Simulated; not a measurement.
# CaNiPd in the AlB2 type: electron–phonon coupling and resistivity, part 2 of 4

How good a conductor is CaNiPd in the AlB2 type when only phonons scatter, and how much computing does the answer need?

DFT PBEsol, scalar-relativistic, plane waves, PAW; PAW set soft_1.

So far. Step 2 (Rough relaxation): The largest force is now zero by symmetry and the largest stress component 0.31 GPa. Step 3 (Relaxation): The largest force is now zero by symmetry and the largest stress component 0.022 GPa. The relaxed cell has a = 4.100, c = 3.911 Å (conventional setting).

The structure was built from a prototype and need not be the compound's stable phase.

## (4) Relaxing tightly for phonons

No force is left; the cell is relaxed once more with another smearing and tight thresholds.

The input, input.yaml:

```yaml
crystal:
  lattice:
    - [4.0997043529, 0.0, 0.0]
    - [-2.0498521764, 3.5504481176, 0.0]
    - [0.0, 0.0, 3.9105992039]
  atoms:
    - { symbol: Ca, position: [0.0, 0.0, 0.0] }
    - { symbol: Pd, position: [0.3333333333, 0.6666666667, 0.5] }
    - { symbol: Ni, position: [0.6666666667, 0.3333333333, 0.5] }
kpoints:
  mp_grid: { grid: [9, 9, 8] }
hamiltonian:
  xc: pbesol
  pseudopotentials: { kind: paw, paw: { folder: soft_1 }, xc_functional: pbe }
scf:
  occupations: { method: methfessel_paxton, width: 0.2 }
output:
  forces: true
  stress: true
  eigenvalues: true
relax:
  adjacent_minimum: "off"
  f_tol: 0.001
  max_steps: 60
  cell: { stress_tol: 0.01 }
```

Run with:

```bash
$ dft run input.yaml --threads 4 --pin off --max-ram 12288MiB --backend cpu --events-out ev --progress --plain --runs-dir out
```

Numbers of over 12 decimals in the logs are rounded to 6 here.

What it wrote:

```text
[the first part of the log is left out]
  E_paw        = -6215.785117  (= ΣΔE_a)
  E_vpaw       = -1105.875643  (= ΣTr[D̂ρ^β])
  E_aug_tail   = 0.001031  (compensation charges beyond the density's cutoff)
  E_ewald      = -5405.640210
  E_core_change = 0.618609  (= ΣΔE_core)
  E_smearing   = 0.018120  (= −TS)
  E_closure    = 0.000000  (closes the sum)
  Σ components = -14506.126168   (vs F -14506.126168, Δ=0.00e0)
[...]
--- Stress (GPa, compression-positive) ---
        0.009345      -0.000000       0.000000
       -0.000000       0.009345      -0.000000
        0.000000      -0.000000      -0.001736
  P = ⅓ Tr σ = 0.0057 GPa (0.057 kbar)
--- Band table (eV; the first three rows and the last of 60) ---
[...]
--- Relaxed structure (3 steps of the walk, 3 accepted, 1 SCFs on fresh bases) ---
[...]
cell:  # Å, volume = 56.8731 Å³
    - [4.099576, -2.8866756775229587e-11, 0.0]
    - [-2.049788, 3.550337, 0.0]
    - [0.0, 0.0, 3.907498]
  atoms:
    - { symbol: Ca, position: [0, 0, 0.0] }
    - { symbol: Pd, position: [0.333333, 0.666667, 0.5] }
    - { symbol: Ni, position: [0.666667, 0.333333, 0.5] }
```

Elapsed: 10 s, on 4 threads of Intel Xeon Platinum 8488C (Sapphire Rapids), shared host; peak memory 0.53 GiB; 37 s of CPU time.

Little changed from the start: no atom moved by 0.005 Å and no cell edge by 0.1 %.

Numbers from this step:

```yaml
pressure: 0.005651 GPa
volume_per_atom: 18.96 Å³/atom
```

The largest force is now zero by symmetry and the largest stress component 0.0093 GPa, small enough for phonons.

## (5) Lattice stability: q 2×2×2, k 4×4×4

Couplings are defined for a stable lattice alone, so phonons come first.

The input, input.yaml:

```yaml
crystal:
  lattice:
    - [4.0995762398, 0.0, 0.0]
    - [-2.0497881199, 3.5503371684, 0.0]
    - [0.0, 0.0, 3.9074975488]
  atoms:
    - { symbol: Ca, position: [0.0, 0.0, 0.0] }
    - { symbol: Pd, position: [0.3333333333, 0.6666666667, 0.5] }
    - { symbol: Ni, position: [0.6666666667, 0.3333333333, 0.5] }
kpoints:
  mp_grid: { grid: [4, 4, 4] }
hamiltonian:
  xc: pbesol
  pseudopotentials: { kind: paw, paw: { folder: soft_1 }, xc_functional: pbe }
scf:
  occupations: { method: methfessel_paxton, width: 0.2 }
output:
  eigenvalues: true
phonons:
  method: dfpt
  qmesh: [2, 2, 2]
  temperatures: { t_max: 1000, t_step: 50 }
  qpath:
    path:
      - [[0.0, 0.0, 0.0], [0.5, 0.0, 0.0], [0.33333333, 0.33333333, 0.0], [0.0, 0.0, 0.0], [0.0, 0.0, 0.5], [0.5, 0.0, 0.5], [0.33333333, 0.33333333, 0.5], [0.0, 0.0, 0.5]]
      - [[0.5, 0.0, 0.5], [0.5, 0.0, 0.0]]
      - [[0.33333333, 0.33333333, 0.5], [0.33333333, 0.33333333, 0.0]]
    npoints: 10
```

What it wrote:

```text
Warning: phonons: the dynamical matrix that this run interpolates holds no multipole term above the dipole-dipole one, and a site of this crystal is no centre of inversion, so its interpolated transverse optical and acoustic branches and sound speeds can stay off near Gamma, and the density of states and the thermodynamics with them. What a run solves at a wave vector of phonons.qpoints, Gamma apart, where the deck admits one, is free of this, and under fd what a larger phonons.supercell samples
[...]
Crystal: 3 atoms, lattice volume = 56.873 Å³
Basis set: ecut = 420 eV, 1117 PW (Γ), exchange–correlation on 60×60×54 points (8 copies of the dense FFT grid, shifted against one another)
Bands: 28, of which v1, the nominal top of the filled ones, is band 23 counted from 1 (22 counted from 0)
Symmetry: 12 space group operations
k-points: 12 of 64 (time reversal used)
[...]
SCF iter   1: F=—  HF=-14525.288707 eV  |F-HF|=—  |Δ(HF+E_count)|=         —  Δρ=4.80e-1  dr2=2.27e2  ethr=3.10e-3  ⟨swp⟩=7.3  Hψ=1570  notcnv=0
[...]
SCF iter  15: F=-14506.144699 eV  HF=-14506.144699 eV  |F-HF|=1.82e-12  |Δ(HF+E_count)|=  9.09e-12  S|Δr|=    0.00e0  Δρ=3.83e-8  dr2=8.53e-13  ethr=1.00e-12  ⟨swp⟩=6.7  Hψ=1539  notcnv=0
SCF 1 converged in 15 iterations: F = -14506.144699 eV  dr2 = 8.53e-13
[...]
SCF iter  10: F=-14506.144699 eV  HF=-14506.144699 eV  |F-HF|=0.00e0  |Δ(HF+E_count)|=    0.00e0  S|Δr|=    0.00e0  Δρ=1.68e-8  dr2=1.02e-13  ethr=1.00e-12  ⟨swp⟩=2.2  Hψ=662  notcnv=0
SCF 2 converged in 10 iterations: F = -14506.144699 eV  dr2 = 1.02e-13
phonons: the bands overlap, so this run is a metal and interpolates without the dipole-dipole term. If the crystal is really an insulator or semiconductor, its LO-TO splitting is missing
NSCF: frozen V_eff on 12 k-points
[...]
DFPT response loops at q = (0, 0, 0) (fractional): preconditioner auto → Kerker (q_TF=auto, 2.633 Å⁻¹) (partly filled bands, converged f_vac=0.000); β = 1.00, the filter's whole step (`scf.mixing.beta` (0.50) is not read by the response loops under this deck's `scf.mixing.preconditioner`; to damp them name `kerker` or `kerker_dos`, under which they read `scf.mixing.beta`, and type it under 1.00, their step now; both keys bind the ground state too); Broyden in place of MSR1
[...]
SCF converged after 15 iterations
Stability not checked: this state was not tested for a lower state beside it, because cold or Methfessel-Paxton smearing, or corrected tetrahedra, fill the levels in a way that the test cannot read (fill_not_monotonic; see scf.lower_state_search)
Free energy (F): -14506.144699 eV
[...]
Internal energy: -14506.170689 eV  (E = F + TS)
E sigma→0 (E₀):  -14506.151197 eV
Entropy (-TS):   0.025990 eV (8.663 meV/atom)
Fermi energy:    11.627177 eV
[...]
--- Band table (eV; the first three rows and the last of 12) ---
  k-point 0: bands = [... 19 lower, 10.2082, 11.0232, 11.0811, 11.0811, 14.7046, 14.7046, 15.0052, 15.9985, ... 1 higher]
  k-point 1: bands = [... 19 lower, 10.1676, 11.1170, 11.1170, 11.2000, 12.9130, 15.4188, 15.4188, 16.5282, ... 1 higher]
  k-point 2: bands = [... 19 lower, 10.1401, 10.2711, 11.1502, 11.1502, 11.4440, 16.4279, 16.4279, 16.5781, ... 1 higher]
  k-point 11: bands = [... 19 lower, 10.9168, 11.1677, 11.3710, 11.4314, 12.6463, 12.9864, 13.6975, 14.0314, ... 1 higher]
--- Phonons (Γ-DFPT): 6 representative perturbations + reference (Σ response iterations 22) ---
  ASR residual: 6.220e-5 → 0.000e0 eV/Å²; symmetrization residual: 6.063e-6 eV/Å²
  ASR residual per site (eV/Å²): 6.22e-5 4.17e-5 1.03e-5
  Γ frequencies (cm⁻¹): 0.00 0.00 0.00 137.30 147.26 147.26 193.86 290.06 290.06
--- Phonons (arbitrary-q DFPT): 4 irreducible q on the 2×2×2 mesh ---
  q = [0.0000, 0.0000, 0.0000] (star 1, of the zone-centre solve; hermiticity 9.65e-7, symmetrization 4.40e-12): -0.00 -0.00 0.00 137.30 147.26 147.26 193.86 290.06 290.06
  q = [0.0000, 0.0000, -0.5000] (star 1, 6 solved perturbations in 99 linear systems a pass and spin channel, the states on 21 of 64 k-point pairs; hermiticity 1.17e-6, symmetrization 3.53e-12): 64.35 64.35 88.56 118.95 136.38 136.38 232.13 286.39 286.39
  q = [0.0000, -0.5000, 0.0000] (star 3, 9 solved perturbations on 21 of 64 k-point pairs; hermiticity 7.89e-7, symmetrization 8.52e-14): 73.00 90.42 107.62 134.57 152.87 183.44 185.82 246.03 280.91
[...]
sum rule: each row above includes the acoustic sum rule's correction from the zone centre's row sums; it moved no ω² by more than (0.65 cm⁻¹)²
  mesh force constants: q→R imaginary residual 1.62e-17; ASR residual 6.220e-5 → 0.000e0 eV/Å²; symmetrization residual 1.066e-14 eV/Å²
  interpolated dispersion: 93 rows × 9 modes
  density of states and harmonic sums: on the 18×18×16 q-mesh, interpolated from the force constants of a 2×2×2 supercell (no non-analytic term)
  largest difference from the sums on the solved wave vectors: F 8.03e-2 eV, S 1.13e-4 and C_V 3.23e-5 eV/K
  zero-point energy: 0.087937 eV/cell   skipped modes (ω ≤ 0): 3   left out of the sums: 6.43e-5 of the cell's modes: C_V's classical limit lies that fraction below 3 k_B per atom; for a crystal, a wire or a layer, F and S can be off by more, and a phonons.interpolated_qmesh denser along its periods is the remedy for the sampling
```

It took 23 s on 4 threads; peak memory 0.61 GiB; 80 s of CPU time.

In the SCF lines HF is the Harris–Foulkes energy and dr2 the Hartree energy of the density residual, in eV; the loop may stop once dr2 is under the threshold and the program's other checks hold. Hψ counts applications of the Hamiltonian.

This step gave:

```
zero point energy                                                              : 0.08794 eV/cell
share of imaginary modes in the plain interpolation between solved wavevectors : 0
highest frequency, solved or plainly interpolated                              : 290.1 cm⁻¹
Debye temperature (second moment)                                              : 323 K
```

Solved on the 2×2×2 mesh alone; all other wavevectors are interpolated. Phonon branches along the path, in cm⁻¹:

```
    point  branch 1  branch 2  branch 3  branch 4  branch 5  branch 6  branch 7  branch 8  branch 9
        Γ         0         0         0       137       147       147       194       290       290
  halfway        51        52       114       127       141       155       191       273       286
        M        73        90       108       135       153       183       186       246       281
  halfway        75        92       110       138       154       183       186       241       281
        K        77        95       114       142       153       179       192       235       281
  halfway        58        60       125       126       143       156       189       267       285
        Γ         0         0         0       137       147       147       194       290       290
  halfway        44        44        69       128       142       142       212       288       288
        A        64        64        89       119       136       136       232       286       286
  halfway        63        70       109       111       142       155       218       270       282
        L        39        75        98       147       158       167       192       252       277
  halfway        46        77        89       153       164       166       190       241       282
        H        54        78        78       160       162       177       185       230       285
  halfway        59        72       104       121       146       157       214       263       283
        A        64        64        89       119       136       136       232       286       286
jump to L        39        75        98       147       158       167       192       252       277
  halfway        72        74       102       141       155       174       190       249       279
        M        73        90       108       135       153       183       186       246       281
jump to H        54        78        78       160       162       177       185       230       285
  halfway        76        77        96       151       158       182       186       232       283
        K        77        95       114       142       153       179       192       235       281
```

The phonon branches as a text plot (rows in cm⁻¹):

```
    284 |******************************  ************  **********
    272 |   *          **           ** **        **  **
    260 |    *                        **       **
    248 |     ****   **                 ***          ******
    236 |         ***            **        ****    **      ******
    224 |                      **  **            **
    212 |                     *      **        **
    199 |*                ****         *      *
    187 | ****************              ******       ************
    175 |     *   *** *                    ***        **** *  ***
    163 |    *                        **********     *     ***
    151 |**** ****************      ** *****  *****  ****** *****
    139 |******************************        * **** *****    **
    127 |  **          ***    **                *
    115 |   ***  ******         ******           ****          **
    103 |      **       *           * ***      ***   ******   *
     91 |  *   *******          ***      **   *   ***    ** ** **
     79 |     *********  *     *   *  **********  *  ************
     66 |    **       *       * ******          *****  *    **
     54 | * *          **      *      *    ******     *    *
     42 |  *            **   **        ****          *
     30 |*                *  *
     18 | *               * *
      6 |*                 **
         Γ     M   K       Γ     A      L   H      A|L   M|H    K
```

Lowest modes at the softest wavevector of the mesh. The modes at q = (0.500, 0.500, 0.500) (shares of kinetic energy by element, %):

```csv
mode,frequency (cm⁻¹),Ca %,Pd %,Ni %
1,39.4,21,57,22
2,75.3,0,65,35
3,98.4,1,31,69
4,146.7,100,0,0
5,157.8,18,77,6
6,167.0,78,12,10
```

Displacements in mode 1 (39.4 cm⁻¹), the largest set to 1, in the home cell:
```
Ca1  0.86 -0.49  0.00
Pd2  0.00  0.00 -1.00
Ni3  0.00  0.00  0.83
```

Displacements in mode 3 (98.4 cm⁻¹), the largest set to 1, in the home cell:
```
Ca1 -0.10  0.06  0.00
Pd2  0.00  0.00 -0.50
Ni3  0.00  0.00 -1.00
```

Among the solved wavevectors the lowest mode, translations apart, is 39.4 cm⁻¹, so these are real on this k mesh.

(Part 2 of 4 ends here.)

[Logs are printed without paths, hosts, clocks, repeated set-up lines and the standing remarks that a program may print on its own settings, such as how far it seeks lower states.]

[Hosts, paths, dates, database ids (printed as entryN), source tags and the programs' standing remarks are cut or masked in the printed files.]
